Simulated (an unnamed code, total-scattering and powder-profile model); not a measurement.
## A powder scan of Li2ZnPbS4

Simulated profile: kinematic lines, pseudo-Voigt shape with a Gaussian part from the instrument and a Lorentzian part 0.9λ/(D cos θ) + 4ε tan θ from the sample; no absorption or asymmetry.

Set-up: Cu Kα1+Kα2 X-rays, λ = 1.5406 Å (Kα1); 5° to 60° in steps of 0.013°; instrument width H² = U tan²θ + V tan θ + W with U = 0.0128, V = -0.00153, W = 0.00721 deg²; strongest peak 100000 counts, Poisson noise, background 0.5 % of it at low angle. The phase is pure Li2ZnPbS4. A made-up structure: cell and coordinates come from a PBE relaxation of a made-up starting structure. Peaks picked from the smoothed scan:

```tsv
2θ (°)	height	FWHM (°)
15.345	68.1	0.349
17.699	42.8	0.338
22.608	57.3	0.356
27.436	100.0	0.372
28.180	23.2	0.191
30.971	4.6	0.324
32.184	7.9	0.364
35.832	34.3	0.389
36.961	18.2	0.325
38.684	26.3	0.373
42.365	6.2	0.309
43.297	9.2	0.371
45.265	38.1	0.424
46.144	19.2	0.297
47.206	4.8	0.288
48.921	12.3	0.411
49.787	4.9	0.286
51.974	10.4	0.347
52.952	13.4	0.397
54.515	24.1	0.517
56.620	3.4	0.394
58.307	7.7	0.446
```

Picked widths are read at half the prominence, so those of peaks with close neighbours or at the end of the range are artefacts. Each line has a Kα2 partner, which isn't picked apart here.

**Task.** Index the well-separated peaks and refine the cell.

On tetragonal axes (1/d² = (h² + k²)/a² + l²/c²) the peaks free of neighbours at other d are 15.345° = 002, 17.699° = 101, 22.608° = 110, 30.971° = 004, 32.184° = 200, 35.832° = 202, 36.961° = 211, 38.684° = 114, 42.365° = 105, 43.297° = 213, 47.206° = 006, 56.620° = 224. Least squares on the picked positions gives a = 5.5583 Å, c = 11.5418 Å, r.m.s. 0.0029° in 2θ. The other picked peaks are weak, overlap or lie at the end of the range, and are left out of the fit. Where Kα1 and Kα2 aren't resolved the maximum lies above the Kα1 position, which biases the cell low.

The simulation used a = 5.5626 Å, c = 11.5481 Å in I-42m, with crystallites of 25 nm; 25 lines above 0.2 % of the strongest lie in the range and 22 maxima were picked. The fitted edges miss the true ones by up to 0.0063 Å.

All indices obey h+k+l=2n, so the lattice is body-centred (I). The space group sets no further condition on zones or rows. Absences alone leave I4, I-4, I4/m, I422, I4mm, I-4m2, I-42m and I4/mmm; intensities must choose among them.

Measured cost: 62 s on 4 threads of Intel Xeon Platinum 8488C (Sapphire Rapids), shared host (unnamed code, cell relaxation, PBE, Li2ZnPbS4, 8 atoms, k-mesh 6×6×6, cutoff 420 eV).

[Logs are printed without paths, hosts, clocks, repeated set-up lines and the standing remarks that a program may print on its own settings, such as how far it seeks lower states.]

[A formula made up here can match a known compound.]
